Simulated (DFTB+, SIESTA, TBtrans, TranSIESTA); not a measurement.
# Green-function transport: C4 chain between two Al chains (relaxed at zero bias, lead layers held), part 3 of 5

Which level of theory is enough for the transmission of C4 chain between two Al chains (relaxed at zero bias, lead layers held)? The current runs along the third cell vector; the first and last atoms are layers of the leads.

SIESTA 5.4.2, TranSIESTA 5.4.2, TBtrans 5.4.2, DFTB+ 25.1 and DFTB+ 25.1, with a numpy script; PBE, numerical atomic orbitals (DZP), PseudoDojo norm-conserving files converted to PSML; other levels are named step by step (the session's first sound run).

So far. Step 3 (The electrode): SIESTA lists orbital radii in bohr. The longest on the lead's atoms, 7.97 bohr, is 4.22 Å, so two such orbitals overlap up to 8.43 Å; the nearest atoms of layers two apart are 12.00 Å apart. The projectors of the pseudopotentials let the Hamiltonian reach a little farther than the overlap. Step 4 (The junction at zero bias, case PBE, DZP): The open region is not held to a fixed charge; it ends 0.022 electron over neutrality, which is small.

### 5. T(E) at 0 V, case PBE, DZP

This step: PBE, numerical atomic orbitals (DZP), PseudoDojo norm-conserving files converted to PSML; open system by non-equilibrium Green functions (TBtrans 5.4.2).

With the Hamiltonian fixed, the transmission follows on an energy grid along the real axis; no further self-consistency is needed.

Contents of TBT.fdf:

```
TS.Voltage 0 eV
%block TBT.k
  1 0 0 0.0
  0 1 0 0.0
  0 0 1 0.0
%endblock TBT.k
%block TBT.Contour.line
  from -2.0125 eV to 2.0125 eV
  delta 0.025 eV
  method mid-rule
%endblock TBT.Contour.line
TBT.T.Bulk true
TBT.DOS.Gf true
TBT.T.Eig 3
TBT.Elecs.Eta 0.0001 eV
TBT.DOS.A true
TBT.Current.Orb true
%include DEV.fdf
```

The run is started by

```bash
$ OMP_NUM_THREADS=1 mpirun -n 2 tbtrans TBT.fdf > dzp.tbt0.out
```

The program printed:

```text
[set-up: chosen lines alone; mixer, timer, moment and ruler lines and repeats of a warning are left out throughout]
                           *  WELCOME TO TBtrans  *
reinit: Reading from file TBT.fdf
reinit: System Label: DEV
tbt: Number of transport k-points = 1
tbt: Electronic temperature (reference)             =  300.0000 K
tbt: No applied bias
tbt:           >> Electrodes <<
tbt: >> Left
tbt:   Chemical shift                               =    0.000000 eV
tbt:   Electronic temperature                       =  300.000000 K
tbt:   Electrode self-energy imaginary Eta          =  0.1000E-03 eV
tbt: >> Right
tbt:   Chemical shift                               =    0.000000 eV
tbt:   Electronic temperature                       =  300.000000 K
tbt:   Electrode self-energy imaginary Eta          =  0.1000E-03 eV
ts:              >> TBtrans contour <<
 Left principal cell is perfect!
 Right principal cell is perfect!
Region (8): [A]-device
  [ 5 -- 12 ]
  [ 1 -- 4 ]
  [ 5 -- 8 ]
  [ 13 -- 16 ]
  [ 9 -- 12 ]
Region (2): [TRI] device region
tbt: [memory] sum of electrode and sparse: 946.859 kB
tbt: Estimated file size of DEV.TBT.nc: 5.513 MB
[...]
Currents (ensure entire Fermi function window):
Left -> Right, V [V] / I [A]:  0.00000     V /  0.00000     A
Left -> Right, V [V] / P [W]:  0.00000     V /  0.00000     W
```

The job ended after 1.9 s (2 MPI ranks of AMD EPYC 7R13 (Zen 3), shared host; peak memory 0.17 GiB).

This step gave:

| Quantity | Value |
| --- | --- |
| transmission at the Fermi level | 1.413 |
| open channels of the lead | 1.998 |
| conductance | 1.413 G₀ |
| thermopower | -2.565 μV/K |

One spin; set to 0 where a lead has no channel. Transmission against energy, zero at the Fermi level:

| energy (eV) | transmission |
| --- | --- |
| -2.000 | 3.9e-4 |
| -1.800 | 3.0e-4 |
| -1.600 | 2.1e-4 |
| -1.400 | 9.1e-5 |
| -1.200 | 0 |
| -1.000 | 0 |
| -0.800 | 0 |
| -0.600 | 0 |
| -0.400 | 0 |
| -0.200 | 1.30 |
| 0.000 | 1.41 |
| 0.200 | 1.52 |
| 0.400 | 1.64 |
| 0.600 | 1.76 |
| 0.800 | 1.88 |
| 1.000 | 1.96 |
| 1.200 | 2.00 |
| 1.275 | 2.00 |
| 1.400 | 1.99 |
| 1.600 | 1.94 |
| 1.800 | 1.87 |
| 2.000 | 1.78 |

Mulliken DOS an atom, one spin over height of the atomic layer and energy from the Fermi level.

log10 of the mean of each cell in states/eV. Values, 12 rows by 8 columns:
```
-0.5 -0.4 -0.8 -1.0 -1.0 -0.8 -0.4 -0.5
-0.4 -0.4 -0.8 -1.0 -1.0 -0.8 -0.4 -0.4
-0.4 -0.3 -0.8 -0.9 -0.9 -0.8 -0.3 -0.4
-0.6 -0.4 -0.8 -0.9 -0.9 -0.8 -0.4 -0.6
-0.6 -0.3 -0.9 -0.9 -0.9 -0.9 -0.3 -0.6
-0.3 -0.2 -0.9 -0.9 -0.9 -0.9 -0.2 -0.3
 0.0  0.0 -0.9 -0.9 -0.9 -0.9  0.0  0.0
-0.6 -0.7 -1.7 -1.7 -1.7 -1.7 -0.7 -0.6
-4.0 -4.9 -5.6 -5.8 -5.8 -5.6 -4.9 -4.0
-2.2 -2.3 -3.1 -4.0 -4.0 -3.1 -2.3 -2.2
-1.2 -1.4 -2.1 -3.0 -3.0 -2.1 -1.4 -1.2
-1.1 -1.2 -1.9 -2.9 -2.9 -1.9 -1.2 -1.1
```
Columns: height of the atomic layer (Å) from 10.7 to 23.0 (not evenly spaced); rows upwards: energy from the Fermi level (eV) from -2 to 2.

One spin. The open channels of the lead by energy, zero at the Fermi level:

| energy (eV) | open channels of the lead |
| --- | --- |
| -2.000 | 1.000 |
| -1.900 | 1.000 |
| -1.800 | 1.000 |
| -1.700 | 1.000 |
| -1.600 | 1.000 |
| -1.500 | 1.000 |
| -1.400 | 1.000 |
| -1.300 | 0.999 |
| -1.200 | 2.5e-7 |
| -1.100 | 3.2e-8 |
| -1.000 | 1.1e-8 |
| -0.900 | 5.6e-9 |
| -0.800 | 3.6e-9 |
| -0.700 | 2.8e-9 |
| -0.600 | 3.4e-9 |
| -0.500 | 1.5e-8 |
| -0.400 | 2.5e-6 |
| -0.300 | 2.00 |
| -0.200 | 2.00 |
| -0.100 | 2.00 |
| 0.000 | 2.00 |
| 0.100 | 2.00 |
| 0.200 | 2.00 |
| 0.300 | 2.00 |
| 0.400 | 2.00 |
| 0.500 | 2.00 |
| 0.600 | 2.00 |
| 0.700 | 2.00 |
| 0.800 | 2.00 |
| 0.900 | 2.99 |
| 1.000 | 3.00 |
| 1.100 | 3.00 |
| 1.200 | 3.00 |
| 1.300 | 3.00 |
| 1.400 | 3.00 |
| 1.500 | 3.00 |
| 1.600 | 3.00 |
| 1.700 | 3.00 |
| 1.800 | 3.00 |
| 1.900 | 3.00 |
| 2.000 | 3.00 |

The density of states, device has structure finer than the step of the table below, so its rows give means over 0.2 eV, whole bins alone (the curve runs from -2 to 2 eV). Peaks (eV: height): -0.35: 6.40.

One spin; device region. Table of density of states, device by energy, zero at the Fermi level; means over each step:

| energy (eV) | density of states, device (states/eV) |
| --- | --- |
| -1.8 | 0.313 |
| -1.6 | 0.265 |
| -1.4 | 0.175 |
| -1.2 | 0.0104 |
| -1.0 | 2.1e-4 |
| -0.8 | 2.3e-4 |
| -0.6 | 3.3e-4 |
| -0.4 | 2.38 |
| -0.2 | 4.61 |
| 0.0 | 3.30 |
| 0.2 | 2.58 |
| 0.4 | 2.15 |
| 0.6 | 1.90 |
| 0.8 | 1.77 |
| 1.0 | 2.11 |
| 1.2 | 2.26 |
| 1.4 | 2.26 |
| 1.6 | 2.19 |
| 1.8 | 2.10 |

Eigenchannel transmission against energy, zero at the Fermi level:

| energy (eV) | channel 1 | channel 2 | channel 3 |
| --- | --- | --- | --- |
| -2.000 | 3.9e-4 | 1.3e-12 | 7.6e-15 |
| -1.900 | 3.5e-4 | 1.3e-12 | 8.2e-15 |
| -1.800 | 3.0e-4 | 1.3e-12 | 9.7e-15 |
| -1.700 | 2.5e-4 | 1.3e-12 | 1.2e-14 |
| -1.600 | 2.1e-4 | 1.3e-12 | 1.7e-14 |
| -1.500 | 1.5e-4 | 1.3e-12 | 2.6e-14 |
| -1.400 | 9.1e-5 | 1.3e-12 | 4.2e-14 |
| -1.300 | 2.2e-5 | 1.3e-12 | 7.2e-14 |
| -1.200 | 8.1e-12 | 1.3e-12 | 1.3e-13 |
| -1.100 | 1.9e-12 | 1.3e-12 | 2.7e-13 |
| -1.000 | 1.3e-12 | 8.5e-13 | 6.2e-13 |
| -0.900 | 1.6e-12 | 1.6e-12 | 1.3e-12 |
| -0.800 | 4.8e-12 | 4.8e-12 | 1.3e-12 |
| -0.700 | 1.8e-11 | 1.8e-11 | 1.3e-12 |
| -0.600 | 9.9e-11 | 9.9e-11 | 1.3e-12 |
| -0.500 | 1.1e-9 | 1.1e-9 | 1.3e-12 |
| -0.400 | 1.6e-7 | 1.6e-7 | 1.3e-12 |
| -0.300 | 0.569 | 0.569 | 1.3e-12 |
| -0.200 | 0.650 | 0.650 | 1.3e-12 |
| -0.100 | 0.682 | 0.682 | 1.3e-12 |
| 0.000 | 0.706 | 0.706 | 1.3e-12 |
| 0.100 | 0.731 | 0.731 | 1.3e-12 |
| 0.200 | 0.758 | 0.758 | 1.3e-12 |
| 0.300 | 0.788 | 0.788 | 1.2e-12 |
| 0.400 | 0.818 | 0.818 | 1.2e-12 |
| 0.500 | 0.850 | 0.850 | 1.2e-12 |
| 0.600 | 0.881 | 0.881 | 2.2e-12 |
| 0.700 | 0.911 | 0.911 | 5.8e-12 |
| 0.800 | 0.938 | 0.938 | 2.7e-11 |
| 0.900 | 0.961 | 0.961 | 1.4e-5 |
| 1.000 | 0.979 | 0.979 | 8.6e-4 |
| 1.100 | 0.992 | 0.992 | 0.00140 |
| 1.200 | 0.999 | 0.999 | 0.00177 |
| 1.300 | 1.000 | 1.000 | 0.00204 |
| 1.400 | 0.995 | 0.995 | 0.00223 |
| 1.500 | 0.985 | 0.985 | 0.00238 |
| 1.600 | 0.971 | 0.971 | 0.00249 |
| 1.700 | 0.953 | 0.953 | 0.00257 |
| 1.800 | 0.933 | 0.933 | 0.00262 |
| 1.900 | 0.911 | 0.911 | 0.00265 |
| 2.000 | 0.888 | 0.888 | 0.00267 |

The conductance is 1.41 G0. The largest eigenchannels at the Fermi level pass 0.71 and 0.71. By hand: With G0 = 2e²/h = 77.48 µS, G = 1.41 × 77.48 µS = 109 µS, a resistance of 9.13 kΩ. Mott's formula S = −(π²k²T/3e) d ln T/dE has the factor 7.33 µV/K × eV at 300 K; T(−0.05 eV) = 1.389 and T(+0.05 eV) = 1.437 give a slope of 0.344 per eV and S ≈ -2.52 µV/K, against -2.56 from the full integral. The shot noise follows from the channels: F = ΣT(1 − T)/ΣT = 0.415 / 1.41 = 0.29.

### 6. Self-consistent junction under bias, bias 0.25 V

This step: PBE, numerical atomic orbitals (DZP), PseudoDojo norm-conserving files converted to PSML; open system by non-equilibrium Green functions (TranSIESTA 5.4.2).

The lower lead's level is set to +0.125 eV and the upper one's to -0.125 eV. The run starts from the density of the voltage before, since a large jump in bias often fails to converge.

Contents of DEV.fdf:

```
SystemLabel DEV
NumberOfAtoms 16
NumberOfSpecies 2
%block ChemicalSpeciesLabel
  1 13 Al
  2 6 C
%endblock ChemicalSpeciesLabel
LatticeConstant 1.0 Ang
%block LatticeVectors
  9.000000 0.000000 0.000000
  0.000000 9.000000 0.000000
  0.000000 0.000000 33.710800
%endblock LatticeVectors
AtomicCoordinatesFormat Ang
%block AtomicCoordinatesAndAtomicSpecies
  4.500000 4.500000 1.200000 1
  4.500000 4.500000 3.600000 1
  4.500000 4.500000 6.000000 1
  4.500000 4.500000 8.400000 1
  4.500000 4.500000 10.742085 1
  4.500000 4.500000 13.093338 1
  4.500000 4.500000 14.914153 2
  4.500000 4.500000 16.184225 2
  4.500000 4.500000 17.526602 2
  4.500000 4.500000 18.796618 2
  4.500000 4.500000 20.617467 1
  4.500000 4.500000 22.968715 1
  4.500000 4.500000 25.310800 1
  4.500000 4.500000 27.710800 1
  4.500000 4.500000 30.110800 1
  4.500000 4.500000 32.510800 1
%endblock AtomicCoordinatesAndAtomicSpecies
XC.Functional GGA
XC.Authors PBE
PAO.BasisSize DZP
PAO.EnergyShift 0.01 Ry
PAO.SplitNorm 0.15
Mesh.Cutoff 250 Ry
ElectronicTemperature 300 K
Spin non-polarized
MaxSCFIterations 120
SCF.MustConverge true
SCF.DM.Tolerance 0.002
SCF.H.Tolerance 0.03 eV
TS.SCF.DM.Tolerance 0.0001
TS.SCF.H.Tolerance 3.675e-04 Ry
SCF.Mixer.Method Pulay
SCF.Mixer.Weight 0.1
SCF.Mixer.History 4
WriteMullikenPop 1
%block kgrid.MonkhorstPack
  1 0 0 0.0
  0 1 0 0.0
  0 0 5 0.0
%endblock kgrid.MonkhorstPack
%block TS.Elecs
  Left
  Right
%endblock TS.Elecs
%block TS.Elec.Left
  HS ELEC.TSHS
  DM-init bulk
  chemical-potential Left
  semi-inf-direction -A3
  electrode-position 1
  bulk true
  Eta 0.0001 eV
  Out-of-core true
  tbt.Out-of-core false
%endblock TS.Elec.Left
%block TS.Elec.Right
  HS ELEC.TSHS
  DM-init bulk
  chemical-potential Right
  semi-inf-direction +A3
  electrode-position end -1
  bulk true
  Eta 0.0001 eV
  Out-of-core true
  tbt.Out-of-core false
%endblock TS.Elec.Right
%block TS.ChemPots
  Left
  Right
%endblock TS.ChemPots
%block TS.ChemPot.Left
  mu V/2
  contour.eq
    begin
      C-Left
      T-Left
    end
%endblock TS.ChemPot.Left
%block TS.Contour.C-Left
  part circle
  from -30.0 eV + V/2 to -10 kT + V/2
  points 25
  method g-legendre
%endblock TS.Contour.C-Left
%block TS.Contour.T-Left
  part tail
  from prev to inf
  points 10
  method g-fermi
%endblock TS.Contour.T-Left
%block TS.ChemPot.Right
  mu -V/2
  contour.eq
    begin
      C-Right
      T-Right
    end
%endblock TS.ChemPot.Right
%block TS.Contour.C-Right
  part circle
  from -30.0 eV - V/2 to -10 kT - V/2
  points 25
  method g-legendre
%endblock TS.Contour.C-Right
%block TS.Contour.T-Right
  part tail
  from prev to inf
  points 10
  method g-fermi
%endblock TS.Contour.T-Right
TS.Elecs.Neglect.Principal true
TS.Contours.Eq.Pole 2.5 eV
%block TS.Contours.nEq
  neq
%endblock TS.Contours.nEq
%block TS.Contour.nEq.neq
  part line
  from -|V|/2 - 5 kT to |V|/2 + 5 kT
  delta 0.02 eV
  method mid-rule
%endblock TS.Contour.nEq.neq
SaveElectrostaticPotential true
DM.UseSaveDM true
SolutionMethod transiesta
TS.Voltage 0.25 eV
TS.SCF.dQ.Converge false
TS.Contours.nEq.Eta 0.005 eV
```

The run is started by

```bash
$ OMP_NUM_THREADS=1 mpirun -n 2 siesta DEV.fdf > dzp.scf0.25.out
```

The program printed:

```text
[set-up: chosen lines alone; mixer, timer, moment and ruler lines and repeats of a warning are left out throughout]
                           *  WELCOME TO SIESTA  *
reinit: Reading from file DEV.fdf
reinit: System Label: DEV
# WARNING: This information might be incomplete!
siesta: System type = chain
initatomlists: Number of atoms, orbitals, and projectors:     16   208   248
redata: Spin configuration                          = none
redata: Mesh Cutoff                                 =   250.0000 Ry
redata: Max. number of SCF Iter                     =      120
Total number of electrons:    52.000000
siesta: k-grid: Number of k-points = 3
ts: Voltage                                         =    0.2500 Volts
ts: Electronic temperature                          =  300.000000 K
ts: Solution method                                 =    BTD
ts:           >> Electrodes <<
ts: >> Left
ts:   Semi-infinite direction for electrode         = negative wrt. E3
ts:   Chemical shift                                =    0.125000 eV
ts:   Electronic temperature                        =  300.000000 K
ts:   Bulk H, S in electrode region                 =    T
ts: >> Right
ts:   Semi-infinite direction for electrode         = positive wrt. E3
ts:   Chemical shift                                =   -0.125000 eV
ts:   Electronic temperature                        =  300.000000 K
ts:   Bulk H, S in electrode region                 =    T
ts:            >> Residual contour <<
ts:    Number of poles                              =   16
ts:    Number of poles                              =   16
ts:          >> Equilibrium contour <<
ts:         >> non-Equilibrium contour <<
 Left principal cell is perfect!
 Right principal cell is perfect!
Attempting to read DM, EDM from TSDE file... Succeeded...
                     *  WELCOME TO TRANSIESTA  *
InitMesh: MESH = 90 x 90 x 324 = 2624400
InitMesh: Mesh cutoff (required, used) =   250.000   255.302 Ry
[...]
transiesta: Charge distribution, target =     52.00000
Total charge                  [Q]  :     52.02213
Device                        [D]  :     26.61941
Left                          [E1] :    10.71247
Left                 / device [C1] :     1.34513
Right                         [E2] :    10.71247
Right                / device [C2] :     1.34512
Other                         [O]  :      1.28753
Excess charge                [dQ]  :  2.21304E-02
ts-q:         D        E1        C1        E2        C2         dQ
ts-q:    26.574    10.712     1.326    10.712     1.303 -0.834E-01
[...]
iscf     Eharris(eV)        E_KS(eV)     FreeEng(eV)     dDmax    Ef(eV) dHmax(eV)
ts-scf:    1    -1623.898946    -1625.380871    -1625.380871  0.059464 -4.013620  2.507269
ts-q:    26.794    10.712     1.190    10.712     1.469  0.165E+00
ts-scf:    2    -1612.520410    -1622.637870    -1622.637870  0.195256 -4.013620  8.085774
ts-q:    26.798    10.712     1.319    10.712     1.387  0.216E+00
ts-scf:    3    -1628.030099    -1627.520427    -1627.520427  0.134894 -4.013620  1.011020
ts-q:    26.686    10.712     1.313    10.712     1.378  0.895E-01
ts-scf:    4    -1626.229343    -1626.877672    -1626.877672  0.009453 -4.013620  0.447634
ts-q:    26.657    10.712     1.309    10.712     1.372  0.499E-01
ts-scf:    5    -1626.353834    -1626.616665    -1626.616665  0.006641 -4.013620  0.230199
ts-q:    26.635    10.712     1.308    10.712     1.366  0.208E-01
ts-scf:    6    -1626.222887    -1626.421544    -1626.421544  0.005423 -4.013620  0.046750
ts-q:    26.634    10.712     1.308    10.712     1.366  0.209E-01
ts-scf:    7    -1626.421855    -1626.421639    -1626.421639  0.000663 -4.013620  0.027160
ts-q:    26.633    10.712     1.307    10.712     1.366  0.189E-01
ts-scf:    8    -1626.391022    -1626.406368    -1626.406368  0.000946 -4.013620  0.011583
ts-q:    26.631    10.712     1.307    10.712     1.367  0.177E-01
ts-scf:    9    -1626.389632    -1626.397989    -1626.397989  0.000845 -4.013620  0.013532
ts-q:    26.634    10.712     1.308    10.712     1.367  0.205E-01
ts-scf:   10    -1626.431555    -1626.414780    -1626.414780  0.000542 -4.013620  0.013660
ts-q:    26.631    10.712     1.308    10.712     1.366  0.177E-01
ts-scf:   11    -1626.379779    -1626.397322    -1626.397322  0.000654 -4.013620  0.007122
ts-q:    26.632    10.712     1.308    10.712     1.366  0.188E-01
ts-scf:   12    -1626.409461    -1626.403360    -1626.403360  0.000340 -4.013620  0.006485
ts-q:    26.632    10.712     1.308    10.712     1.366  0.190E-01
ts-scf:   13    -1626.406112    -1626.404742    -1626.404742  0.000206 -4.013620  0.003815
ts-q:    26.632    10.712     1.308    10.712     1.366  0.191E-01
ts-scf:   14    -1626.405221    -1626.404989    -1626.404989  0.000167 -4.013620  0.001980
ts-q:    26.632    10.712     1.308    10.712     1.366  0.193E-01
ts-scf:   15    -1626.406627    -1626.405816    -1626.405816  0.000117 -4.013620  0.001099
ts-q:    26.632    10.712     1.308    10.712     1.366  0.189E-01
ts-scf:   16    -1626.402098    -1626.403966    -1626.403966  0.000080 -4.013620  0.001689
SCF Convergence by DM+H criterion
max |DM_out - DM_in|         :     0.0000798489
max |H_out - H_in|      (eV) :     0.0016890077
     Q(TS) - Q(dev)          :     0.0189055693
SCF cycle converged after 16 iterations
[...]
siesta: E_KS(eV) =            -1380.4145
[...]
Max    0.404657    constrained
[...]
Max    0.075412    constrained
[...]
transiesta: Charge distribution, target =     52.00000
Total charge                  [Q]  :     52.01891
Device                        [D]  :     26.63190
Left                          [E1] :    10.71247
Left                 / device [C1] :     1.30843
Right                         [E2] :    10.71247
Right                / device [C2] :     1.36611
Other                         [O]  :      1.28753
Excess charge                [dQ]  :  1.89056E-02
[...]
siesta: Final energy (eV):
siesta:  Band Struct. =    -445.371293
siesta:       Kinetic =     672.910798
siesta:       Hartree =    1422.480290
siesta:         Edftu =       0.000000
siesta:       Eso     =       0.000000
siesta:    Ext. field =       0.000000
siesta:         Exch. =    -492.486168
siesta:         Corr. =     -56.643220
siesta:     Bulk bias =       0.000000
siesta:   Exch.-corr. =    -549.129388
siesta:  Ion-electron =   -3406.201420
siesta:       Ion-ion =     479.525222
siesta:       Ekinion =       0.000000
siesta: D3 dispersion =       0.000000
siesta:         Total =   -1380.414498
ts:         E-dN  =       0.024768
ts:     Band Stru =    -289.144903
ts:       Kinetic =     518.125004
ts:      Ion-elec =   -3497.405093
ts:         Total =   -1626.403966
siesta:         Fermi =      -4.013620
siesta: Atomic forces (eV/Ang):
siesta:      1    0.000000    0.000000   -0.137709
siesta:      2    0.000000   -0.000000   -0.002829
siesta:      3   -0.000000    0.000000   -0.019520
siesta:      4   -0.000000   -0.000000   -0.153155
siesta:      5    0.000000    0.000000   -0.042349
siesta:      6   -0.000000   -0.000000   -0.059420
siesta:      7    0.000000   -0.000000    0.069712
siesta:      8   -0.000000   -0.000000   -0.005165
siesta:      9   -0.000000    0.000000   -0.008485
siesta:     10    0.000000   -0.000000    0.037361
siesta:     11    0.000000    0.000000   -0.074632
siesta:     12    0.000000    0.000000    0.075412
siesta:     13    0.000000    0.000000    0.404657
siesta:     14    0.000000   -0.000000   -0.028567
siesta:     15    0.000000    0.000000    0.015103
siesta:     16   -0.000000   -0.000000   -0.136824
siesta: ----------------------------------------
siesta:    Tot   -0.000000    0.000000   -0.066411
[...]
WARNING: BASIS_ENTHALPY and BASIS_HARRIS_ENTHALPY files are deprecated. They will be removed in future releases.
[...]
Mulliken Atomic Populations:
Atom #   charge [q] valence [e]  Species
     1     0.000000    3.000000  Al
     2     0.000005    2.999995  Al
     3     0.001705    2.998295  Al
     4    -0.012160    3.012160  Al
     5    -0.083654    3.083654  Al
     6    -0.097480    3.097480  Al
     7     0.083929    3.916071  C
     8     0.094217    3.905783  C
     9     0.097262    3.902738  C
    10     0.079467    3.920533  C
    11    -0.085771    3.085771  Al
    12    -0.057140    3.057140  Al
    13    -0.040615    3.040615  Al
    14     0.001327    2.998673  Al
    15     0.000001    2.999999  Al
    16    -0.000000    3.000000  Al
--------------------
 Total    -0.018906
[...]
dhscf: Vacuum level (max, mean) =    0.191076   -0.042253 eV
[...]
Job completed
Job completed
```

Run time: 37 s. Hardware: 2 MPI ranks; peak memory 0.8 GiB.

This step gave:

- excess charge of the open region: 0.0189 e

Electrostatic, mean over the points within 1.5 Å of the atoms' projections. The potential energy less that at 0 V, bias 0.25 V by z:

| z (Å) | potential energy less that at 0 V, bias 0.25 V (eV) |
| --- | --- |
| 0 | 0.125 |
| 1 | 0.120 |
| 2 | 0.114 |
| 3 | 0.109 |
| 4 | 0.104 |
| 5 | 0.0992 |
| 6 | 0.0967 |
| 7 | 0.101 |
| 8 | 0.116 |
| 9 | 0.113 |
| 10 | 0.0649 |
| 11 | 0.0459 |
| 12 | 0.0805 |
| 13 | 0.0918 |
| 14 | 0.0410 |
| 15 | 0.00845 |
| 16 | 0.0239 |
| 17 | -0.00242 |
| 18 | -0.0145 |
| 19 | -0.00935 |
| 20 | -0.0555 |
| 21 | -0.106 |
| 22 | -0.0893 |
| 23 | -0.0779 |
| 24 | -0.101 |
| 25 | -0.124 |
| 26 | -0.117 |
| 27 | -0.106 |
| 28 | -0.104 |
| 29 | -0.106 |
| 30 | -0.109 |
| 31 | -0.113 |
| 32 | -0.117 |
| 33 | -0.122 |

The open region is not held to a fixed charge; it ends 0.019 electron over neutrality, which is small. Over a third of the bias falls in the electrode layers or within 2 Å of them; a longer scattering region was not tried.

[end of part 3 of 5]

[Logs are printed without paths, hosts, clocks, repeated set-up lines and the standing remarks that a program may print on its own settings, such as how far it seeks lower states.]

[Hosts, paths, dates, database ids (printed as entryN), source tags and the programs' standing remarks are cut or masked in the printed files.]

[The hand estimate by Mott's formula is printed only where it lies within 25 % of the full integral.]
